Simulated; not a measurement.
# Band gap of SnH2C (chair-type functionalised monolayer) from density functionals to GW

Which level of theory is worth its cost for the gap of SnH2C (chair-type functionalised monolayer)?

Program: an electronic-structure code. Level of theory: density functionals, hybrids and G0W0, plane waves, PAW. Results are calculated unless marked as measured.

Most raw output is cut from this account.

In doubt: masses and optical values from hybrid runs of this build are listed as unsure (step 8), which bears on the screening that GW takes from such a start.

### 1. The starting structure

The cell holds 4 atoms: 1 C, 1 Sn and 2 H. Its edges and angles: a = 3.605 Å, b = 3.605 Å, c = 30.200 Å, α = 90.0°, β = 90.0°, γ = 120.0°. Vacuum lies along c.

The structure was relaxed with PBE. The runs that relaxed it are not among those shown. The Coulomb interaction is cut off across the vacuum.

### 2. PBE on the 6×6×1 mesh

Levels along a band path, at the cheap level, show where the edges lie and whether the meshes to come will hold them.

This step: DFT, PBE, plane waves, PAW; PAW set soft_1.

File input.yaml:

```yaml
crystal:
  lattice:
    - [3.6052135561, 0.0, 0.0]
    - [-1.8026067781, 3.1222065257, 0.0]
    - [0.0, 0.0, 30.2]
  atoms:
    - { symbol: C, position: [0.3333333333, 0.6666666667, 0.5214790811] }
    - { symbol: Sn, position: [0.6666666667, 0.3333333333, 0.4994250545] }
    - { symbol: H, position: [0.3333333333, 0.6666666667, 0.5579564169] }
    - { symbol: H, position: [0.6666666667, 0.3333333333, 0.4420435831] }
  periodic: [true, true, false]
kpoints:
  mp_grid: { grid: [6, 6, 1] }
  band_path:
    path:
      - [0, 0, 0]
      - [0.5, 0, 0]
      - [0.3333333333333, 0.3333333333333, 0]
      - [0, 0, 0]
    npoints: 10
hamiltonian:
  xc: pbe
  pseudopotentials: { kind: paw, paw: { folder: soft_1 } }
scf:
  occupations: { method: fermi_dirac, width: 0.02 }
  n_extra_bands: 5
output:
  eigenvalues: true
  forces: true
  stress: true
  write_density: true
  write_potential: true
  elf: true
  volumetric_format: npy
```

Run with:

```bash
> dft run input.yaml --threads 4 --pin off --max-ram 17510MiB --backend cpu --events-out ev --progress --plain --runs-dir out
```

Wall time 4.1 s (4 threads of Arm Neoverse V1, shared host); peak memory 0.53 GiB.

This step gave:

| Quantity | Value |
| --- | --- |
| filled bands | 10 |
| gap | 2.159 eV |
| valence top at | Γ |
| conduction bottom at | Γ |
| least direct gap | 2.159 eV |
| cell height | 30.20 Å |
| thickness between outer atoms | 3.501 Å |
| ionisation potential (top face) | 4.208 eV |
| electron affinity (top face) | 2.050 eV |

The gap is direct, at Γ.

### 3. PBE+SOC on the 9×9×1 mesh

The many-body steps leave out spin-orbit coupling, so its effect is taken from a two-component run, with twice the bands.

This step: DFT, PBE with spin-orbit coupling, plane waves, PAW; PAW set soft_1.

Changes to input.yaml since step 2:

```diff
@@ -12,3 +12,3 @@
 kpoints:
-  mp_grid: { grid: [6, 6, 1] }
+  mp_grid: { grid: [9, 9, 1] }
   band_path:
@@ -22,6 +22,9 @@
   xc: pbe
-  pseudopotentials: { kind: paw, paw: { folder: soft_1 } }
+  pseudopotentials: { kind: paw_fr, paw: { folder: soft_1 } }
 scf:
-  occupations: { method: fermi_dirac, width: 0.02 }
-  n_extra_bands: 5
+  occupations: { method: fixed }
+  n_extra_bands: 10
+magnetization:
+  noncollinear: true
+  spin_orbit: true
 output:
@@ -30,5 +33 @@
   stress: true
-  write_density: true
-  write_potential: true
-  elf: true
-  volumetric_format: npy
```

Run time: 28 s. Hardware: 4 threads; peak memory 1.2 GiB.

Numbers from this step:

```
filled bands                    : 20
gap                             : 2.123 eV
valence top at                  : Γ
conduction bottom at            : Γ
least direct gap                : 2.123 eV
cell height                     : 30.20 Å
thickness between outer atoms   : 3.501 Å
ionisation potential (top face) : 4.176 eV
electron affinity (top face)    : 2.053 eV
```

The gap stands −0.04 eV against PBE.

### 4. r2SCAN on the 9×9×1 mesh

The meta-GGA depends on the orbitals through the kinetic-energy density, which usually opens the gap somewhat.

This step: DFT, r2SCAN, plane waves, PAW; PAW set soft_1.

input.yaml, the sections that differ from step 3:

```yaml
kpoints:
  mp_grid: { grid: [9, 9, 1] }
  band_path:
    path: [[0.0, 0.0, 0.0], [0.5, 0.0, 0.0], [0.3333333333, 0.3333333333, 0.0]]
    npoints: 1
hamiltonian:
  xc: r2scan
  pseudopotentials: { kind: paw, paw: { folder: soft_1 } }
scf:
  occupations: { method: fixed }
  n_extra_bands: 5
# crystal, output: as in step 3
# magnetization: removed
```

Elapsed: 8.9 s, on 4 threads; peak memory 1.1 GiB.

Numbers from this step:

```yaml
gap: 2.479 eV
valence_top_at: Γ
conduction_bottom_at: Γ
least_direct_gap: 2.479 eV
ionisation_potential_top_face: 4.352 eV
electron_affinity_top_face: 1.873 eV
```

The gap stands +0.32 eV against PBE.

### 5. HSE06 on the 6×6×1 mesh

HSE06 mixes in a quarter of exact exchange at short range. Exchange couples all pairs of k points, which makes a full band path dear, so levels are read on the mesh and at chosen points.

This step: DFT, HSE06, plane waves, PAW; PAW set soft_1.

Changes to input.yaml since step 4:

```diff
@@ -12,3 +12,3 @@
 kpoints:
-  mp_grid: { grid: [9, 9, 1] }
+  mp_grid: { grid: [6, 6, 1] }
   band_path:
@@ -17,3 +17,3 @@
 hamiltonian:
-  xc: r2scan
+  xc: hse06
   pseudopotentials: { kind: paw, paw: { folder: soft_1 } }
@@ -22,5 +22,8 @@
   n_extra_bands: 5
+  convergence: { dr2_threshold: 1.0e-10 }
 output:
   eigenvalues: true
-  forces: true
-  stress: true
+  write_density: true
+  write_potential: true
+  elf: true
+  volumetric_format: npy
```

Run time: 73 s. Hardware: 4 threads; peak memory 4.2 GiB.

This step gave:

```
gap                             : 3.044 eV
valence top at                  : Γ
conduction bottom at            : Γ
least direct gap                : 3.044 eV
ionisation potential (top face) : 4.690 eV
electron affinity (top face)    : 1.645 eV
```

The gap stands +0.89 eV against PBE.

### 6. PBE0 on the 6×6×1 mesh

PBE0 differs from HSE06 by long-range exchange, so the pair shows what that tail is worth.

This step: DFT, PBE0, plane waves, PAW; PAW set soft_1.

Changes to input.yaml since step 5:

```diff
@@ -17,3 +17,3 @@
 hamiltonian:
-  xc: hse06
+  xc: pbe0
   pseudopotentials: { kind: paw, paw: { folder: soft_1 } }
@@ -22,8 +22,3 @@
   n_extra_bands: 5
-  convergence: { dr2_threshold: 1.0e-10 }
 output:
   eigenvalues: true
-  write_density: true
-  write_potential: true
-  elf: true
-  volumetric_format: npy
```

Run time: 75 s. Hardware: 4 threads; peak memory 4.2 GiB.

This step gave:

* gap: 3.728 eV
* valence top at: Γ
* conduction bottom at: Γ
* least direct gap: 3.728 eV
* ionisation potential (top face): 5.045 eV
* electron affinity (top face): 1.317 eV

The gap stands +1.57 eV against PBE.

### 7. G0W0@PBE, 6×6×1 mesh, 659 empty bands, screening to 90 eV, PAW set soft_1 files

G0W0 replaces the xc potential by the self-energy, built once from these orbitals. Only a window of levels is corrected, while the sums run over the empty bands that the input names. This step takes PAW set soft_1 files.

This step: G0W0 on PBE, plane waves, PAW; PAW set soft_1.

Changes to input.yaml since step 6:

```diff
@@ -13,7 +13,4 @@
   mp_grid: { grid: [6, 6, 1] }
-  band_path:
-    path: [[0.0, 0.0, 0.0], [0.5, 0.0, 0.0], [0.3333333333, 0.3333333333, 0.0]]
-    npoints: 1
 hamiltonian:
-  xc: pbe0
+  xc: pbe
   pseudopotentials: { kind: paw, paw: { folder: soft_1 } }
@@ -21,4 +18,8 @@
   occupations: { method: fixed }
-  n_extra_bands: 5
-output:
-  eigenvalues: true
+  convergence: { dr2_threshold: 1.0e-10 }
+gw:
+  n_empty_bands: 659
+  ecut_chi: 90.0
+  qp_bands: [v2, c2]
+  qp_kpoints: band_edges
+  screening: { model: contour_deformation }
```

Wall time 8.1 min (4 threads); peak memory 7.6 GiB.

Numbers from this step:

| Item | Value |
| --- | --- |
| bands summed | 669 |
| plane waves in the screening matrix | 665 |
| G0W0 gap on the mesh | 3.673 eV |
| k of the valence top | 0, 0, 0 |
| k of the conduction bottom | 0, 0, 0 |
| starting gap on the mesh | 2.159 eV |
| least direct G0W0 gap on the computed points | 3.673 eV |

The gap on the mesh goes from 2.16 eV to 3.67 eV, a correction of +1.51 eV. Between the two edge states, bare exchange in place of the xc potential would open the gap by 5.90 eV, and correlation takes back 4.38 eV.

### 8. G0W0@HSE06, 6×6×1 mesh, 306 empty bands, screening to 54 eV, PAW set soft_1 files

The same correction from a different start measures what one shot leaves open. Bands and cutoff are not those of the step before, so part of the change comes from them.

This step: G0W0 on HSE06, plane waves, PAW; PAW set soft_1.

Changes to input.yaml since step 7:

```diff
@@ -14,3 +14,3 @@
 hamiltonian:
-  xc: pbe
+  xc: hse06
   pseudopotentials: { kind: paw, paw: { folder: soft_1 } }
@@ -18,6 +18,5 @@
   occupations: { method: fixed }
-  convergence: { dr2_threshold: 1.0e-10 }
 gw:
-  n_empty_bands: 659
-  ecut_chi: 90.0
+  n_empty_bands: 306
+  ecut_chi: 54.0
   qp_bands: [v2, c2]
```

The job ended after 5.8 min (4 threads; peak memory 2.1 GiB).

This step gave:

```yaml
bands_summed: 316
plane_waves_in_the_screening_matrix: 301
g0w0_gap_on_the_mesh: 4.059 eV
k_of_the_valence_top: 0, 0, 0
k_of_the_conduction_bottom: 0, 0, 0
starting_gap_on_the_mesh: 3.044 eV
least_direct_g0w0_gap_on_the_computed_points: 4.059 eV
```

Against the run with 6×6×1 mesh, 659 empty bands, screening to 90 eV, PAW set soft_1 files on PBE, the gap moves by +0.39 eV, while the start moved by +0.89 eV.

### 9. Gap and cost by level

Times are wall times on 4 threads of Arm Neoverse V1, shared host, good to a factor of about two. G0W0 rows are gaps on the mesh, lowered by the amount that the mesh misses the start's edges, a rough step that assumes the same correction there, and left as they are where G0W0 moved an edge. Each GW time includes its own self-consistent start, and the row with a band path holds that path's cost.

| level | mesh | empty bands, cutoff | gap (eV) | least direct gap (eV) | time |
| --- | --- | --- | --- | --- | --- |
| PBE | 6×6×1 | - | 2.16 | 2.16 | 4.1 s |
| PBE+SOC | 9×9×1 | - | 2.12 | 2.12 | 28 s |
| r2SCAN | 9×9×1 | - | 2.48 | 2.48 | 8.9 s |
| HSE06 | 6×6×1 | - | 3.04 | 3.04 | 73 s |
| PBE0 | 6×6×1 | - | 3.73 | 3.73 | 75 s |
| G0W0@PBE | 6×6×1 | 659, 90 eV | 3.67 | - | 8.1 min |
| G0W0@HSE06 | 6×6×1 | 306, 54 eV | 4.06 | - | 5.8 min |

### 10. Outcome

```json
{
  "PBE": "2.16 eV",
  "PBE+SOC": "2.12 eV",
  "r2SCAN": "2.48 eV",
  "HSE06": "3.04 eV",
  "PBE0": "3.73 eV",
  "G0W0@PBE": "3.67 eV (669 bands)",
  "G0W0@HSE06": "4.06 eV (316 bands)",
  "how G0W0 is read": "gap on the mesh, lowered by the amount that the mesh misses the start's edges, a rough step that assumes the same correction there",
  "known limits": "not at the basis limit; coarse mesh for a sheet; no spin-orbit coupling"
}
```

What this shows: The lowest rung within 0.25 eV of G0W0@PBE is PBE0 (3.73 eV), though that yardstick moves with the start of G0W0. Of the functionals, PBE0 lies nearest G0W0@PBE (+0.05 eV), at 0.15 times its time. The G0W0 values span 0.39 eV over their starting points, which themselves span 0.89 eV; the highest and lowest are at different counts of bands, so the spread is not like for like. PBE0 lies 0.68 eV above HSE06, from the long-range exchange that HSE06 screens away. Spin-orbit coupling changes the PBE gap by −0.04 eV; only rows marked SOC hold it. The G0W0 rows differ in bands and cutoff, so their differences hold a basis part of either sign. Bands and cutoff are finite, so the gap is not at the basis limit. The miss can reach some tenths of an eV and take either sign; the mesh is an error of its own. The mesh in the plane is coarse for a sheet; gap and any exciton binding can still move on denser ones.

[Paths, hosts, dates, memory and timing lines, banners, echoed tables and standing remarks are left out of the program output.]

[Logs are printed without paths, hosts, clocks, repeated set-up lines and the standing remarks that a program may print on its own settings, such as how far it seeks lower states.]

[Runs of the session that timed out or met a known fault of the program may be left out.]

[Cells called generated may have been cut or substituted from an entry of the Crystallography Open Database or the Materials Project.]

[Hosts, paths, dates, database ids (printed as entryN), source tags and the programs' standing remarks are cut or masked in the printed files.]
